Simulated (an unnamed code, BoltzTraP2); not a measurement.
## NaMgI3 (invented, perovskite type): deformation potentials from strained cells

What does a small strain do to the gap and valleys of NaMgI3 (invented, perovskite type)? The cell was relaxed beforehand at this level; its volume lies 1.3 % under that of the starting entry.

Main program and level: unnamed code; DFT PBE, scalar-relativistic, plane waves, PAW.

## 1. Set-up

The structure is cubic, space group Pm-3m (No. 221). Conventional cell: a = 5.815 Å, b = 5.815 Å, c = 5.815 Å, α = 90.00°, β = 90.00°, γ = 90.00°. Nearest to Na lie 12 I at 4.11 Å. Mg has 6 I at 2.91 Å nearest. Nearest to I lie 2 Mg at 2.91 Å. Farther neighbours and most contacts between anions are not listed.

As a file:

```cif
data_structure
_symmetry_space_group_name_H-M 'Pm-3m'
_symmetry_Int_Tables_number 221
_cell_length_a 5.8155
_cell_length_b 5.8155
_cell_length_c 5.8155
_cell_angle_alpha 90.000
_cell_angle_beta 90.000
_cell_angle_gamma 90.000
_cell_volume 196.68
loop_
_atom_site_label
_atom_site_type_symbol
_atom_site_symmetry_multiplicity
_atom_site_Wyckoff_symbol
_atom_site_fract_x
_atom_site_fract_y
_atom_site_fract_z
_atom_site_occupancy
Na1 Na 1 a 0.00000 0.00000 0.00000 1
Mg1 Mg 1 b 0.50000 0.50000 0.50000 1
I1 I 3 c 0.50000 0.50000 0.00000 1
```

## 2. Tighter thresholds

The runs that follow take small differences, which need a base closer to rest than an ordinary relaxation gives.

input.yaml reads:

```yaml
crystal:
  lattice:
    - [5.8154901509, 0.0, 0.0]
    - [0.0, 5.8154901509, 0.0]
    - [0.0, 0.0, 5.8154901509]
  atoms:
    - { symbol: Na, position: [0.0, 0.0, 0.0] }
    - { symbol: Mg, position: [0.5, 0.5, 0.5] }
    - { symbol: I, position: [0.5, 0.5, 0.0] }
    - { symbol: I, position: [0.5, 0.0, 0.5] }
    - { symbol: I, position: [0.0, 0.5, 0.5] }
kpoints:
  mp_grid: { grid: [6, 6, 6] }
hamiltonian:
  xc: pbe
scf:
  occupations: { method: fixed }
output:
  forces: true
  stress: true
  eigenvalues: true
relax:
  adjacent_minimum: "off"
  f_tol: 0.001
  max_steps: 60
  cell: { stress_tol: 0.01 }
```

Launch:

```bash
> dft run input.yaml --threads 4 --pin off --max-ram 9216MiB --backend cpu --events-out ev --progress --plain --runs-dir out
```

Numbers of over 12 decimals in the logs are rounded to 6 here.

The log of the run:

```text
Engine: dft, aarch64-unknown-linux-gnu
Pseudopotentials: kind: paw
Pseudopotential: Na, paw, valence charge 9, recommended cutoff 420 eV (normal), Na.paw
Pseudopotential: Mg, paw, valence charge 10, recommended cutoff 420 eV (normal), Mg.paw
Pseudopotential: I, paw, valence charge 17, recommended cutoff 420 eV (normal), I.paw
Functional definition: PBE
  parameter kappa = 0.804
[...]
cell:  # Å, volume = 196.6794 Å³
    - [5.8154901509, 0.0, 0.0]
    - [0.0, 5.8154901509, 0.0]
    - [0.0, 0.0, 5.8154901509]
  atoms:
    - { symbol: Na, position: [0.0, 0.0, 0.0] }
    - { symbol: Mg, position: [0.5, 0.5, 0.5] }
    - { symbol: I, position: [0.5, 0.5, 0.0] }
    - { symbol: I, position: [0.5, 0.0, 0.5] }
    - { symbol: I, position: [0.0, 0.5, 0.5] }
[key lines of the parts left out:]
SCF converged after 7 iterations
Free energy (F): -25953.665554 eV
Fermi energy:    3.504490 eV
P = ⅓ Tr σ = 0.0034 GPa (0.034 kbar)
```

It took 5.1 s on 4 threads of Arm Neoverse V2, shared host; peak memory 0.56 GiB.

Little changed from the start: no atom moved by 0.005 Å and no cell edge by 0.1 %.

Numbers from this step:

```yaml
free_energy: -25953.6656 eV
pressure: 0.003359 GPa
energy_per_atom: -5190.7331 eV
volume_per_atom: 39.34 Å³
vbm_k: -0.5, -0.5, -0.5
cbm_k: 0, 0, 0
gap_on_the_ground_state_mesh: 1.190 eV
direct_gap_on_the_ground_state_mesh: 1.727 eV
```

## 3. Curvature at the band edges

Central differences along 13 directions give the curvature at each extremum. Two step lengths are used, which the caption names.

input.yaml, the sections that differ from step 2:

```yaml
scf:
  occupations: { method: gaussian, width: 0.01 }
  n_extra_bands: 11
output:
  eigenvalues: true
  eigenstates:
    kpoints:
      - [0.0, 0.0, 0.0]
      - [0.007404512, 0.0, 0.0]
      - [0.0, 0.007404512, 0.0]
      - [0.0, 0.0, 0.007404512]
      - [0.005235781, 0.005235781, 0.0]
      - [0.005235781, -0.005235781, 0.0]
      - [0.005235781, 0.0, 0.005235781]
      - [0.005235781, 0.0, -0.005235781]
      [... 151 more points cut here ...]
checkpoint:
  read: start.run
  write: ck
  compress: false
  write_wavefunctions: false
  write_every: 100000
# crystal, kpoints, hamiltonian: as in step 2
# relax: removed
```

The log of the run:

```text
Warning: checkpoint.read: basis.xc_grid differs: saved 2, current 1 (points along each axis for each point of the dense box; where the key is left out runs that use forces, runs that use the stress, dielectric runs by a finite field, finite-displacement phonons, runs of phonons.displacement_patterns under a GGA or a meta-GGA, phonons by method: dfpt, dielectric runs by the response, runs on support functions, runs on [...]
[...]
--- Band table (eV; the first three rows and the last of 20) ---
  k-point 0: bands = [... 31 lower, 2.6660, 2.9674, 2.9674, 2.9674, 4.6941, 5.9195, 8.9036, 8.9036, ... 7 higher]
  k-point 1: bands = [... 31 lower, 2.5821, 2.6078, 2.9086, 2.9086, 5.1246, 6.2794, 8.9794, 9.0652, ... 7 higher]
  k-point 2: bands = [... 31 lower, 2.3323, 2.4979, 2.8692, 2.8692, 6.0210, 7.0553, 8.5300, 9.1644, ... 7 higher]
  k-point 19: bands = [... 31 lower, 2.4905, 3.5045, 3.5045, 3.5045, 6.1240, 7.9398, 7.9398, 7.9398, ... 7 higher]
[key lines of the parts left out:]
SCF converged after 3 iterations
Free energy (F): -25953.665530 eV
Fermi energy:    4.099359 eV
```

Elapsed: 14 s, on 4 threads; peak memory 0.91 GiB.

This step gave:

```yaml
free_energy: -25953.6655 eV
gap: 1.190 eV
least_direct_gap_at_the_extrema: 1.727 eV
```

Principal masses from central differences at 0.008 and 0.03 1/Å; none where several bands meet, where no mass tensor could be fitted or where the gap at the point is too small for a parabola. Band extrema:

```
      band  point    k1    k2    k3  valleys in the zone  degeneracy  E - E_VBM (eV)  direct gap there (eV)  m1 (m_e)  m2 (m_e)  m3 (m_e)  DOS mass of one valley (m_e)  conductivity mass (m_e)  non-parabolicity (1/eV)
conduction      Γ     0     0     0                    1           1            1.19                  1.727     0.235     0.235     0.235                         0.235                    0.235                        -
   valence      R  -0.5  -0.5  -0.5                    1           3               0                  2.619         -         -         -                             -                        -                        -
   valence      Γ     0     0     0                    1           3         -0.5371                  1.727         -         -         -                             -                        -                        -
```

The refined gap is 1.190 eV, within a few meV of the value on the ground-state mesh. The valence top is threefold here, which spin–orbit coupling would split.

## 4. Strained cell: uniform, +0.5 %

Uniform scaling of the cell gives the volume potentials and the stiffness against it.

The cell differs from the one that the last finished run ended in (a 5.815 → 5.845 Å, b 5.815 → 5.845 Å, c 5.815 → 5.845 Å).

input.yaml reads:

```yaml
crystal:
  lattice:
    - [5.8445676017, 0.0, 0.0]
    - [0.0, 5.8445676017, 0.0]
    - [0.0, 0.0, 5.8445676017]
  atoms:
    - { symbol: Na, position: [0.0, 0.0, 0.0] }
    - { symbol: Mg, position: [0.5, 0.5, 0.5] }
    - { symbol: I, position: [0.5, 0.5, 0.0] }
    - { symbol: I, position: [0.5, 0.0, 0.5] }
    - { symbol: I, position: [0.0, 0.5, 0.5] }
kpoints:
  mp_grid: { grid: [4, 4, 4] }
hamiltonian:
  xc: pbe
scf:
  occupations: { method: gaussian, width: 0.01 }
  n_extra_bands: 9
output:
  forces: true
  stress: true
  eigenvalues: true
  eigenstates: { kpoints: [[0.0, 0.0, 0.0], [0.5, 0.5, 0.5]] }
  write_potential: true
  volumetric_format: npy
```

The log of the run:

```text
[...]
Crystal: 5 atoms, lattice volume = 199.644 Å³
Basis set: ecut = 420 eV, 3887 PW (Γ), exchange–correlation on 80×80×80 points (8 copies of the dense FFT grid, shifted against one another)
Bands: 44, of which v1, the nominal top of the filled ones, is band 35 counted from 1 (34 counted from 0)
Symmetry: 48 space group operations
[...]
k-points: 10 of 64
[...]
k-point 0: bands = [... 31 lower, 2.5439, 2.8333, 2.8333, 2.8333, 4.5297, 5.7717, 8.7899, 8.7899, ... 5 higher]
  k-point 1: bands = [... 31 lower, 2.3509, 2.4343, 2.7500, 2.7500, 5.3817, 6.4806, 8.7331, 8.9498, ... 5 higher]
  k-point 2: bands = [... 31 lower, 2.0762, 2.3322, 2.7350, 2.7350, 6.6886, 7.1168, 7.9309, 9.1670, ... 5 higher]
  k-point 9: bands = [... 31 lower, 2.3598, 3.3596, 3.3596, 3.3596, 6.0033, 7.7812, 7.7812, 7.7812, ... 5 higher]
[key lines of the parts left out:]
SCF converged after 7 iterations
Free energy (F): -25953.662311 eV
Fermi energy:    3.944699 eV
P = ⅓ Tr σ = -0.2743 GPa (-2.743 kbar)
```

Wall time 1.9 s (4 threads); peak memory 0.53 GiB.

From the run's Fermi level; bands 1 to 35 are filled. Levels at the listed points:

| k1 | k2 | k3 | band 33 (eV) | band 34 (eV) | band 35 (eV) | band 36 (eV) | band 37 (eV) | band 38 (eV) |
| --- | --- | --- | --- | --- | --- | --- | --- | --- |
| 0 | 0 | 0 | -1.111 | -1.111 | -1.111 | 0.585 | 1.827 | 4.845 |
| 0.5 | 0.5 | 0.5 | -0.5851 | -0.5851 | -0.5851 | 2.059 | 3.837 | 3.837 |

The pressure is -0.27 GPa.

The run ends at a pressure of -0.27 GPa.

## 5. Strained cell: uniform, -0.5 %

The same strain reversed: the difference of the two runs gives the linear term.

The cell differs from the one that the last finished run ended in (a 5.845 → 5.786 Å, b 5.845 → 5.786 Å, c 5.845 → 5.786 Å).

Edit input.yaml of step 4 so:

```diff
@@ -2,5 +2,5 @@
   lattice:
-    - [5.8445676017, 0.0, 0.0]
-    - [0.0, 5.8445676017, 0.0]
-    - [0.0, 0.0, 5.8445676017]
+    - [5.7864127001, 0.0, 0.0]
+    - [0.0, 5.7864127001, 0.0]
+    - [0.0, 0.0, 5.7864127001]
   atoms:
```

The log of the run:

```text
[...]
Crystal: 5 atoms, lattice volume = 193.744 Å³
Basis set: ecut = 420 eV, 3791 PW (Γ), exchange–correlation on 80×80×80 points (8 copies of the dense FFT grid, shifted against one another)
Bands: 44, of which v1, the nominal top of the filled ones, is band 35 counted from 1 (34 counted from 0)
Symmetry: 48 space group operations
[...]
k-points: 10 of 64
[...]
k-point 0: bands = [... 31 lower, 2.7912, 3.1048, 3.1048, 3.1048, 4.8586, 6.0725, 9.0194, 9.0194, ... 5 higher]
  k-point 1: bands = [... 31 lower, 2.5854, 2.6724, 3.0149, 3.0149, 5.6948, 6.8324, 9.0113, 9.1824, ... 5 higher]
  k-point 2: bands = [... 31 lower, 2.2932, 2.5623, 2.9984, 2.9984, 7.0578, 7.4320, 8.2366, 9.4041, ... 5 higher]
  k-point 9: bands = [... 31 lower, 2.6239, 3.6534, 3.6534, 3.6534, 6.2464, 8.1010, 8.1010, 8.1010, ... 5 higher]
[key lines of the parts left out:]
SCF converged after 6 iterations
Free energy (F): -25953.662053 eV
Fermi energy:    4.256064 eV
P = ⅓ Tr σ = 0.3027 GPa (3.027 kbar)
```

The job ended after 1.7 s (4 threads; peak memory 0.52 GiB; 6 s of CPU time).

From the run's Fermi level; bands 1 to 35 are filled. Levels at the listed points:

```
 k1   k2   k3  band 33 (eV)  band 34 (eV)  band 35 (eV)  band 36 (eV)  band 37 (eV)  band 38 (eV)
  0    0    0        -1.151        -1.151        -1.151        0.6026         1.816         4.763
0.5  0.5  0.5       -0.6027       -0.6027       -0.6027          1.99         3.845         3.845
```

The pressure is 0.30 GPa.

The run ends at a pressure of 0.30 GPa.

## 6. Strained cell: along z, +0.5 %

A stretch along z lowers the symmetry: it can split degenerate edges and shift valleys on the z axis against those on x and y.

The cell differs from the one that the last finished run ended in (a 5.786 → 5.815 Å, b 5.786 → 5.815 Å, c 5.786 → 5.845 Å).

Edit input.yaml of step 5 so:

```diff
@@ -2,5 +2,5 @@
   lattice:
-    - [5.7864127001, 0.0, 0.0]
-    - [0.0, 5.7864127001, 0.0]
-    - [0.0, 0.0, 5.7864127001]
+    - [5.8154901509, 0.0, 0.0]
+    - [0.0, 5.8154901509, 0.0]
+    - [0.0, 0.0, 5.8445676017]
   atoms:
```

The log of the run:

```text
[...]
Crystal: 5 atoms, lattice volume = 197.663 Å³
Basis set: ecut = 420 eV, 3887 PW (Γ), exchange–correlation on 80×80×80 points (8 copies of the dense FFT grid, shifted against one another)
Bands: 44, of which v1, the nominal top of the filled ones, is band 35 counted from 1 (34 counted from 0)
Symmetry: 16 space group operations
[...]
k-points: 18 of 64
[...]
k-point 0: bands = [... 31 lower, 2.6262, 2.9203, 2.9203, 2.9273, 4.6390, 5.8697, 8.8613, 8.8613, ... 5 higher]
  k-point 1: bands = [... 31 lower, 2.4294, 2.5133, 2.8405, 2.8405, 5.4772, 6.5927, 8.8213, 9.0320, ... 5 higher]
  k-point 2: bands = [... 31 lower, 2.1554, 2.4111, 2.8258, 2.8258, 6.7833, 7.2046, 8.0394, 9.2455, ... 5 higher]
  k-point 17: bands = [... 31 lower, 2.4473, 3.4512, 3.4512, 3.4655, 6.0836, 7.8544, 7.9025, 7.9025, ... 5 higher]
[key lines of the parts left out:]
SCF converged after 7 iterations
Free energy (F): -25953.664340 eV
Fermi energy:    4.052265 eV
P = ⅓ Tr σ = -0.0902 GPa (-0.902 kbar)
```

The job ended after 2.7 s (4 threads; peak memory 0.55 GiB).

From the run's Fermi level; bands 1 to 35 are filled. Levels at the listed points:

```
 k1   k2   k3  band 33 (eV)  band 34 (eV)  band 35 (eV)  band 36 (eV)  band 37 (eV)  band 38 (eV)
  0    0    0        -1.132        -1.132        -1.125        0.5868         1.817         4.809
0.5  0.5  0.5        -0.601        -0.601       -0.5868         2.031         3.802          3.85
```

At this level the gap is 1.17 eV on the k-mesh of the self-consistent run, which can miss the band edges.

## 7. Strained cell: along z, -0.5 %

The same strain reversed: the difference of the two runs gives the linear term.

The cell differs from the one that the last finished run ended in (c 5.845 → 5.786 Å).

Edit input.yaml of step 6 so:

```diff
@@ -4,3 +4,3 @@
     - [0.0, 5.8154901509, 0.0]
-    - [0.0, 0.0, 5.8445676017]
+    - [0.0, 0.0, 5.7864127001]
   atoms:
```

The log of the run:

```text
[...]
Crystal: 5 atoms, lattice volume = 195.696 Å³
Basis set: ecut = 420 eV, 3855 PW (Γ), exchange–correlation on 80×80×80 points (8 copies of the dense FFT grid, shifted against one another)
Bands: 44, of which v1, the nominal top of the filled ones, is band 35 counted from 1 (34 counted from 0)
Symmetry: 16 space group operations
[...]
k-points: 18 of 64
[...]
k-point 0: bands = [... 31 lower, 2.7099, 3.0082, 3.0156, 3.0156, 4.7487, 5.9700, 8.9333, 8.9464, ... 5 higher]
  k-point 1: bands = [... 31 lower, 2.5049, 2.5912, 2.9219, 2.9219, 5.5993, 6.7151, 8.9214, 9.0983, ... 5 higher]
  k-point 2: bands = [... 31 lower, 2.2119, 2.4812, 2.9050, 2.9050, 6.9628, 7.3425, 8.1237, 9.3237, ... 5 higher]
  k-point 17: bands = [... 31 lower, 2.5355, 3.5444, 3.5587, 3.5587, 6.1647, 7.9766, 7.9766, 8.0260, ... 5 higher]
[key lines of the parts left out:]
SCF converged after 7 iterations
Free energy (F): -25953.664276 eV
Fermi energy:    4.153700 eV
P = ⅓ Tr σ = 0.1019 GPa (1.019 kbar)
```

The job ended after 2.6 s (4 threads; peak memory 0.55 GiB).

From the run's Fermi level; bands 1 to 35 are filled. Levels at the listed points:

```csv
k1,k2,k3,band 33 (eV),band 34 (eV),band 35 (eV),band 36 (eV),band 37 (eV),band 38 (eV)
0,0,0,-1.145,-1.138,-1.138,0.595,1.816,4.78
0.5,0.5,0.5,-0.6093,-0.595,-0.595,2.011,3.823,3.823
```

The run ends at a pressure of 0.10 GPa.

(Part 1 of 2 ends here.)

[Launcher and loader lines and one remark on files are left out of these logs.]

[Logs are printed without paths, hosts, clocks, repeated set-up lines and the standing remarks that a program may print on its own settings, such as how far it seeks lower states.]

[Hosts, paths, dates, database ids (printed as entryN), source tags and the programs' standing remarks are cut or masked in the printed files.]
